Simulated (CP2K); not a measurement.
**Core excitations of water**

Aim: the absorption lines of gas-phase water (O K edge), atom by atom, and how they depend on functional, basis and the core-level correction.

Main program and level: CP2K 2026.2; linear-response TDDFT with core-valence separation, all-electron GAPW.

## 1. The starting structure

Bond lengths: O1–H2 0.969 Å, O1–H3 0.969 Å. Angles: H2–O1–H3 104.0°.

## 2. Geometry

The start structure is a rough guess, built from the bonding pattern.

Contents of run.inp:

```
&GLOBAL
  PROJECT mol
  RUN_TYPE GEO_OPT
  PRINT_LEVEL LOW
  PREFERRED_DIAG_LIBRARY SCALAPACK
&END GLOBAL
&MOTION
  &GEO_OPT
    OPTIMIZER BFGS
    MAX_ITER 60
    MAX_FORCE 6.0E-4
    MAX_DR 6.0E-3
    RMS_DR 3.0E-3
  &END GEO_OPT
&END MOTION
&FORCE_EVAL
  &DFT
    BASIS_SET_FILE_NAME BASIS_MOLOPT_UZH
    POTENTIAL_FILE_NAME POTENTIAL_UZH
    CHARGE 0
    &MGRID
      CUTOFF 320
      REL_CUTOFF 40
    &END MGRID
    &SCF
      EPS_SCF 1.0E-6
      MAX_SCF 60
    &END SCF
    &XC
      &XC_FUNCTIONAL PBE
      &END XC_FUNCTIONAL
    &END XC
  &END DFT
  &SUBSYS
    &CELL
      ABC 9 9 9
      PERIODIC XYZ
    &END CELL
    &TOPOLOGY
      &CENTER_COORDINATES
      &END CENTER_COORDINATES
    &END TOPOLOGY
    &COORD
      O     0.007300    0.397700    0.000000
      H    -0.767000   -0.184900    0.000000
      H     0.759700   -0.212900    0.000000
    &END COORD
    &KIND O
      BASIS_SET TZV2P-MOLOPT-PBE-GTH-q6
      POTENTIAL GTH-PBE-q6
    &END KIND
    &KIND H
      BASIS_SET TZV2P-MOLOPT-PBE-GTH-q1
      POTENTIAL GTH-PBE-q1
    &END KIND
  &END SUBSYS
&END FORCE_EVAL
```

Started as:

```sh
OMP_NUM_THREADS=2 cp2k.psmp -i run.inp -o run.out
```

Numbers of over 12 decimals in the logs are rounded to 6 here.

The log of the run:

```text
 [... set-up and first SCF ...]
    11 DIIS/Diag.  0.12E-05    0.2     0.00000028       -17.2205720985 -3.94E-11
  *** SCF run converged in    11 steps ***
  Electronic density on regular grids:         -7.9999999861        0.0000000139
  Core density on regular grids:                7.9999999997       -0.0000000003
  Total charge density on r-space grids:        0.0000000136
  Total charge density g-space grids:           0.0000000136
  Overlap energy of the core charge distribution:               4.59734e-08
[...]
Total charge density on r-space grids:        0.0000000527
  Total charge density g-space grids:           0.0000000527
  Overlap energy of the core charge distribution:               4.19692e-08
  Self energy of the core charge distribution:                -44.354274
  Core Hamiltonian energy:                                     12.883820
  Hartree energy:                                              18.469855
  Exchange-correlation energy:                                 -4.220235
  Total energy:                                               -17.220834
 ENERGY| Total FORCE_EVAL ( QS ) energy [hartree]            -17.220834
```

Run time: 19 s. Hardware: 2 threads of Arm Neoverse V2, shared host; peak memory 0.49 GiB.

The optimisation converged. Bond lengths (Å): O–H 0.971.

## 3. O K edge, PBEh(45%), aug-cc-pVTZ

One atom of each bonding pattern is excited: O1 (bonded to 2 H).

Contents of run.inp:

```
&GLOBAL
  PROJECT mol
  RUN_TYPE ENERGY
  PRINT_LEVEL LOW
  PREFERRED_DIAG_LIBRARY SCALAPACK
&END GLOBAL
&FORCE_EVAL
  &DFT
    BASIS_SET_FILE_NAME EMSL_BASIS_SETS
    POTENTIAL_FILE_NAME POTENTIAL
    AUTO_BASIS RI_XAS MEDIUM
    CHARGE 0
    &MGRID
      CUTOFF 300
      REL_CUTOFF 50
      NGRIDS 5
    &END MGRID
    &QS
      METHOD GAPW
    &END QS
    &POISSON
      PERIODIC NONE
      PSOLVER WAVELET
    &END POISSON
    &SCF
      SCF_GUESS ATOMIC
      EPS_SCF 1.0E-07
      MAX_SCF 60
    &END SCF
    &XC
      &XC_FUNCTIONAL
        &HYB_GGA_XC_PBEH
          _BETA 0.45
        &END HYB_GGA_XC_PBEH
      &END XC_FUNCTIONAL
      &HF
        FRACTION 0.45
        &MEMORY
          MAX_MEMORY 3000
        &END MEMORY
      &END HF
    &END XC
    &XAS_TDP
      &DONOR_STATES
        DEFINE_EXCITED BY_INDEX
        ATOM_LIST 1
        STATE_TYPES 1s
        N_SEARCH 1
        LOCALIZE
      &END DONOR_STATES
      TAMM_DANCOFF T
      N_EXCITED 30
      GRID O 150 200
      &KERNEL
        RI_REGION 3
        &XC_FUNCTIONAL
          &HYB_GGA_XC_PBEH
            _BETA 0.45
          &END HYB_GGA_XC_PBEH
        &END XC_FUNCTIONAL
        &EXACT_EXCHANGE
          FRACTION 0.45
        &END EXACT_EXCHANGE
      &END KERNEL
    &END XAS_TDP
    &LOCALIZE
    &END LOCALIZE
  &END DFT
  &SUBSYS
    &CELL
      ABC 10 10 10
      PERIODIC NONE
    &END CELL
    &TOPOLOGY
      &CENTER_COORDINATES
      &END CENTER_COORDINATES
    &END TOPOLOGY
    &COORD
      O     0.004979    0.399088   -0.000000
      H    -0.767518   -0.189998    0.000000
      H     0.762539   -0.209089    0.000000
    &END COORD
    &KIND O
      BASIS_SET aug-cc-pVTZ
      POTENTIAL ALL
    &END KIND
    &KIND H
      BASIS_SET aug-cc-pVTZ
      POTENTIAL ALL
    &END KIND
  &END SUBSYS
&END FORCE_EVAL
```

The log of the run:

```text
[banner, memory and clock lines left out]
 [... set-up lines ...]
 [... banner ...]
 TOTAL NUMBERS AND MAXIMUM NUMBERS
  Total number of            - Atomic kinds:                                   2
                             - Atoms:                                          3
                             - Shell sets:                                    31
                             - Shells:                                        32
                             - Primitive Cartesian functions:                 44
                             - Cartesian basis functions:                    105
                             - Spherical basis functions:                     92
  Maximum angular momentum of the orbital basis functions:                     3
 SCF PARAMETERS         Density guess:                                    ATOMIC
                        max_scf:                                              60
                        max_scf_history:                                       0
                        max_diis:                                              4
                        eps_scf:                                        1.00E-07
                        eps_scf_history:                                0.00E+00
                        eps_diis:                                       1.00E-01
                        eps_eigval:                                     1.00E-05
                        level_shift [a.u.]:                             0.000000
                        Mixing method:                           DIRECT_P_MIXING
                        No outer SCF
 Extrapolation method: initial_guess
 Number of electrons:                                                         10
 Number of occupied orbitals:                                                  5
 Number of molecular orbitals:                                                 5
 Number of orbital functions:                                                 92
 Number of independent orbital functions:                                     92
 SCF WAVEFUNCTION OPTIMIZATION
  Step     Update method      Time    Convergence         Total energy    Change
     1 P_Mix/Diag. 0.40E+00    2.3     0.20461952       -76.2893708678 -7.63E+01
     2 P_Mix/Diag. 0.40E+00    0.7     0.13553708       -76.3020502185 -1.27E-02
     3 P_Mix/Diag. 0.40E+00    0.7     0.08218781       -76.3234929530 -2.14E-02
     4 DIIS/Diag.  0.13E-01    0.7     0.04927998       -76.3425736150 -1.91E-02
     5 DIIS/Diag.  0.16E-01    0.7     0.00615504       -76.3803495379 -3.78E-02
     6 DIIS/Diag.  0.45E-01    0.7     0.00579457       -76.3796061308  7.43E-04
     7 DIIS/Diag.  0.20E-01    0.7     0.00381684       -76.3803099522 -7.04E-04
     8 DIIS/Diag.  0.25E-02    0.7     0.00059814       -76.3804704190 -1.60E-04
     9 DIIS/Diag.  0.31E-03    0.7     0.00005166       -76.3804730590 -2.64E-06
    10 DIIS/Diag.  0.12E-04    0.7     0.00000351       -76.3804730771 -1.81E-08
    11 DIIS/Diag.  0.16E-05    0.7     0.00000088       -76.3804730771 -4.03E-11
    12 DIIS/Diag.  0.18E-06    0.7     0.00000003       -76.3804730771 -1.79E-12
  *** SCF run converged in    12 steps ***
  Electronic density on regular grids:         -7.8925217266        2.1074782734
  Core density on regular grids:               10.0000000000       -0.0000000000
  Hard and soft densities (Lebedev):          -54.3699744324      -52.2624966103
  Total Rho_soft + Rho1_hard - Rho1_soft       -9.9999995487
  Total charge density (r-space):               0.0000004513
  Total Rho_soft + Rho0_soft (g-space):         0.0000003745
  Overlap energy of the core charge distribution:               7.00857e-08
  Self energy of the core charge distribution:                -75.731068
  Core Hamiltonian energy:                                     -5.423144
  Hartree energy:                                              21.234092
  Exchange-correlation energy:                                 -2.391330
  Hartree-Fock Exchange energy:                                -4.013647
  GAPW| Exc from hard and soft atomic rho1:                    -2.837360
  GAPW| local Eh = 1 center integrals:                         -7.218016
  Total energy:                                               -76.380473
  !===========================================================================!
  !                              XAS TDP                                      !
  !    Starting TDDFPT driven X-rays absorption spectroscopy calculations     !
  !===========================================================================!
  # Create and initialize the XAS_TDP environment
 LOCALIZE| The spread relative to a set of orbitals is computed
 LOCALIZE| Orbitals to be localized: Those with index between          1 and        1
 LOCALIZE| Spread defined by the Berry phase operator
 LOCALIZE| Optimal unitary transformation generated by Jacobi algorithm
  XAS_TDP| Reference calculation: Restricted Closed-Shell Kohn-Sham
  XAS_TDP| Tamm-Dancoff Approximation (TDA): On
  XAS_TDP| Transition Dipole Representation: VELOCITY
  XAS_TDP| EPS_PGF_XAS: 1.0E-05 (= EPS_PGF_ORB)
  XAS_TDP| EPS_FILTER: 1.0E-10
  XAS_TDP| Radial Grid(s) Info: Kind,  na,  nr
                                   O, 150, 200
  XAS_TDP| RI Region's Radius:  3.00 Ang
  XAS_TDP| XC Kernel Functional(s) used for the kernel:
 [... set-up lines ...]
  XAS_TDP| Exact Exchange Kernel: Yes
  EXACT_EXCHANGE| Scale: 0.450
  EXACT_EXCHANGE| Potential : Coulomb
  EXACT_EXCHANGE| EPS_SCREENING: 1.0E-08
  XAS_TDP| Overlap matrix occupation:  1.00
  # Localizing core orbitals for better identification
    Spread Functional     sum_in -w_i ln(|z_in|^2)    sum_in w_i(1-|z_in|^2)
                          sum_in w_i(1-|z_in|^2)/n
    Initial Spread (Berry) :                 0.0535379760        0.0534851985
                                             0.0534851985
    Localization by iterative Jacobi rotation
    Localization  for spin   1 converged in      1 iterations
    Spread Functional     sum_in -w_i ln(|z_in|^2)    sum_in w_i(1-|z_in|^2)
                          sum_in w_i(1-|z_in|^2)/n
    Total Spread (Berry) :                   0.0535379760        0.0534851985
                                             0.0534851985
  # Diagonalize localized MOs wrt the KS matrix in the subspace of each excited
    atom for better donor state identification.
  # Assign the relevant subset of the    1  lowest energy MOs to excited atoms
                    Associated    Associated        Distance to   MO spread (Ang^2)
  Spin  MO index    atom index     atom kind    MO center (Ang)   -w_i ln(|z_ij|^2)
     1         1             1             O          1.530E-04           1.499E-02
  # Integrating the xc kernel on the atomic grids ...
      Excited atom, natoms in RI_REGION:
                 1                    3
  # Computing the RI 3-center Coulomb integrals ...
  # Computing the RI 3-center Exchange integrals for batch    1(/   1) of 1 atoms of kind: O
  # Start of calculations for donor state of type 1s for atom   1 of kind O
    The following localized MO(s) have been associated with the donor state(s)
    based on the overlap with the components of a minimal STO basis:
                                             Spin   MO index     overlap(sum)
                                                1          1          1.00011
    The next best overlap for spin 1 is 0.00000 for MO with index    1
    Mulliken population analysis retricted to the associated MO(s) yields:
                                                  Spin  MO index     charge
                                                     1         1      1.001
    Calculations done:
    First singlet XAS excitation energy (eV):                529.230639
  !===========================================================================!
  !     End of TDDFPT driven X-rays absorption spectroscopy calculations      !
  !===========================================================================!
 ENERGY| Total FORCE_EVAL ( QS ) energy [hartree]            -76.380473
```

Wall time 14 s (2 threads); peak memory 0.92 GiB.

92 basis functions. The leading line of an atom is its first one with 35 % of the strongest within 2.5 eV of its lowest line over the strength cut. The first lines with a strength over 0.0015, states within 0.01 eV together:

```tsv
atom	energy (eV)	states	strength, one atom
O1 (bonded to 2 H)	529.23	1	0.0148
	530.70	1	0.0307
	532.49	1	0.0124
	532.75	1	0.0153
	533.12	1	0.0116
	536.33	1	0.0074
	536.44	1	0.0038
```

On this uncorrected scale the thresholds (GW2X ionisation energy less its shift, from the run below) lie at O1 532.8 eV; lines above them are discretised continuum.

Broadened with Gaussians of full width 0.5 eV, alike atoms added (oscillator strength per eV; rows of zeros left out):

```tsv
E (eV)	sum
528.75	0.002
529.00	0.015
529.25	0.028
529.50	0.013
529.75	0.001
530.25	0.007
530.50	0.038
530.75	0.055
531.00	0.021
531.25	0.002
532.00	0.002
532.25	0.014
532.50	0.038
532.75	0.045
533.00	0.034
533.25	0.020
533.50	0.004
535.00	0.001
536.00	0.005
536.25	0.018
536.50	0.017
536.75	0.005
538.50	0.007
538.75	0.033
539.00	0.043
539.25	0.016
539.50	0.002
```

## 4. GW2X correction, O K edge

Changed: GW2X switched on. The orbitals of the earlier run with this functional and basis are copied in, so most of the SCF is skipped.

Changes to run.inp since step 3:

```diff
@@ -25,3 +25,3 @@
     &SCF
-      SCF_GUESS ATOMIC
+      SCF_GUESS RESTART
       EPS_SCF 1.0E-07
@@ -64,2 +64,4 @@
       &END KERNEL
+      &GW2X
+      &END GW2X
     &END XAS_TDP
```

The log of the run:

```text
 [... SCF ...]
 Total energy:                                               -76.380473
 [...]
  # Start of calculations for donor state of type 1s for atom   1 of kind O
    The following localized MO(s) have been associated with the donor state(s)
    based on the overlap with the components of a minimal STO basis:
                                             Spin   MO index     overlap(sum)
                                                1          1          1.00011
    The next best overlap for spin 1 is 0.00000 for MO with index    1
    Mulliken population analysis retricted to the associated MO(s) yields:
                                                  Spin  MO index     charge
                                                     1         1      1.001
    - GW2X correction for donor MO with spin  1 and MO index    1:
                             iteration                convergence (eV)
                                     1                       17.949986
                                     2                        4.104128
                                     3                        0.077391
                                     4                        0.000023
      Final GW2X shift for this donor MO (eV):   4.361770
    Calculations done:
    First singlet XAS excitation energy (eV):                533.592410
    Ionization potentials for XPS (GW2X):                    537.181704
  !===========================================================================!
  !     End of TDDFPT driven X-rays absorption spectroscopy calculations      !
  !===========================================================================!
 ENERGY| Total FORCE_EVAL ( QS ) energy [hartree]            -76.057351
```

The job ended after 6.8 s (2 threads; peak memory 0.91 GiB; 11 s of CPU time).

The closing ENERGY line (-76.057 Ha) differs from the SCF total energy (-76.380 Ha); it is printed after the GW2X step and isn't used here.

Against PBEh(45%) in aug-cc-pVTZ, the leading line moves by +4.36 eV, to 533.59 eV.

```tsv
atom	GW2X shift (eV)	core ionisation energy (eV)	leading line (eV)	term value (eV)
O1	4.36	537.18	533.59	3.59
```

## 5. Another functional, O K edge

Changed: functional from PBEh(45%) to PBE0.

Changes to run.inp since step 3:

```diff
@@ -32,3 +32,2 @@
         &HYB_GGA_XC_PBEH
-          _BETA 0.45
         &END HYB_GGA_XC_PBEH
@@ -36,3 +35,3 @@
       &HF
-        FRACTION 0.45
+        FRACTION 0.25
         &MEMORY
@@ -57,3 +56,2 @@
           &HYB_GGA_XC_PBEH
-            _BETA 0.45
           &END HYB_GGA_XC_PBEH
@@ -61,3 +59,3 @@
         &EXACT_EXCHANGE
-          FRACTION 0.45
+          FRACTION 0.25
         &END EXACT_EXCHANGE
```

The log of the run:

```text
 [... SCF ...]
 Total energy:                                               -76.379677
 [...]
  # Start of calculations for donor state of type 1s for atom   1 of kind O
    The following localized MO(s) have been associated with the donor state(s)
    based on the overlap with the components of a minimal STO basis:
                                             Spin   MO index     overlap(sum)
                                                1          1          1.00056
    The next best overlap for spin 1 is 0.00000 for MO with index    1
    Mulliken population analysis retricted to the associated MO(s) yields:
                                                  Spin  MO index     charge
                                                     1         1      1.001
    Calculations done:
    First singlet XAS excitation energy (eV):                520.730715
  !===========================================================================!
  !     End of TDDFPT driven X-rays absorption spectroscopy calculations      !
  !===========================================================================!
 ENERGY| Total FORCE_EVAL ( QS ) energy [hartree]            -76.379677
```

It took 14 s on 2 threads; peak memory 0.92 GiB; 23 s of CPU time.

Against PBEh(45%) in aug-cc-pVTZ, the leading line moves by -8.50 eV, to 520.73 eV; the strength of O1's goes from 0.0148 to 0.0086.

## 6. GW2X on another functional, O K edge

Changed: functional from PBEh(45%) to PBE0 and GW2X switched on. The orbitals of the earlier run with this functional and basis are copied in, so most of the SCF is skipped.

Changes to run.inp since step 3:

```diff
@@ -25,3 +25,3 @@
     &SCF
-      SCF_GUESS ATOMIC
+      SCF_GUESS RESTART
       EPS_SCF 1.0E-07
@@ -32,3 +32,2 @@
         &HYB_GGA_XC_PBEH
-          _BETA 0.45
         &END HYB_GGA_XC_PBEH
@@ -36,3 +35,3 @@
       &HF
-        FRACTION 0.45
+        FRACTION 0.25
         &MEMORY
@@ -57,3 +56,2 @@
           &HYB_GGA_XC_PBEH
-            _BETA 0.45
           &END HYB_GGA_XC_PBEH
@@ -61,5 +59,7 @@
         &EXACT_EXCHANGE
-          FRACTION 0.45
+          FRACTION 0.25
         &END EXACT_EXCHANGE
       &END KERNEL
+      &GW2X
+      &END GW2X
     &END XAS_TDP
```

The log of the run:

```text
 [... SCF ...]
 Total energy:                                               -76.379677
 [...]
  # Start of calculations for donor state of type 1s for atom   1 of kind O
    The following localized MO(s) have been associated with the donor state(s)
    based on the overlap with the components of a minimal STO basis:
                                             Spin   MO index     overlap(sum)
                                                1          1          1.00056
[...]
4                        0.000028
      Final GW2X shift for this donor MO (eV):  14.094494
    Calculations done:
    First singlet XAS excitation energy (eV):                534.825210
    Ionization potentials for XPS (GW2X):                    537.002154
  !===========================================================================!
  !     End of TDDFPT driven X-rays absorption spectroscopy calculations      !
  !===========================================================================!
 ENERGY| Total FORCE_EVAL ( QS ) energy [hartree]            -76.054829
```

It took 6.9 s on 2 threads; peak memory 0.91 GiB; 11 s of CPU time.

The closing ENERGY line (-76.055 Ha) differs from the SCF total energy (-76.380 Ha); it is printed after the GW2X step and isn't used here.

Against PBEh(45%) in aug-cc-pVTZ, the leading line moves by +5.60 eV, to 534.83 eV.

```tsv
atom	GW2X shift (eV)	core ionisation energy (eV)	leading line (eV)	term value (eV)
O1	14.09	537.00	534.83	2.17
```

(Continued in part 2 of 2.)

[Banner, clock and machine lines of the logs are left out without a mark of their own.]

[Logs are printed without paths, hosts, clocks, repeated set-up lines and the standing remarks that a program may print on its own settings, such as how far it seeks lower states.]

[Hosts, paths, dates, database ids (printed as entryN), source tags and the programs' standing remarks are cut or masked in the printed files.]
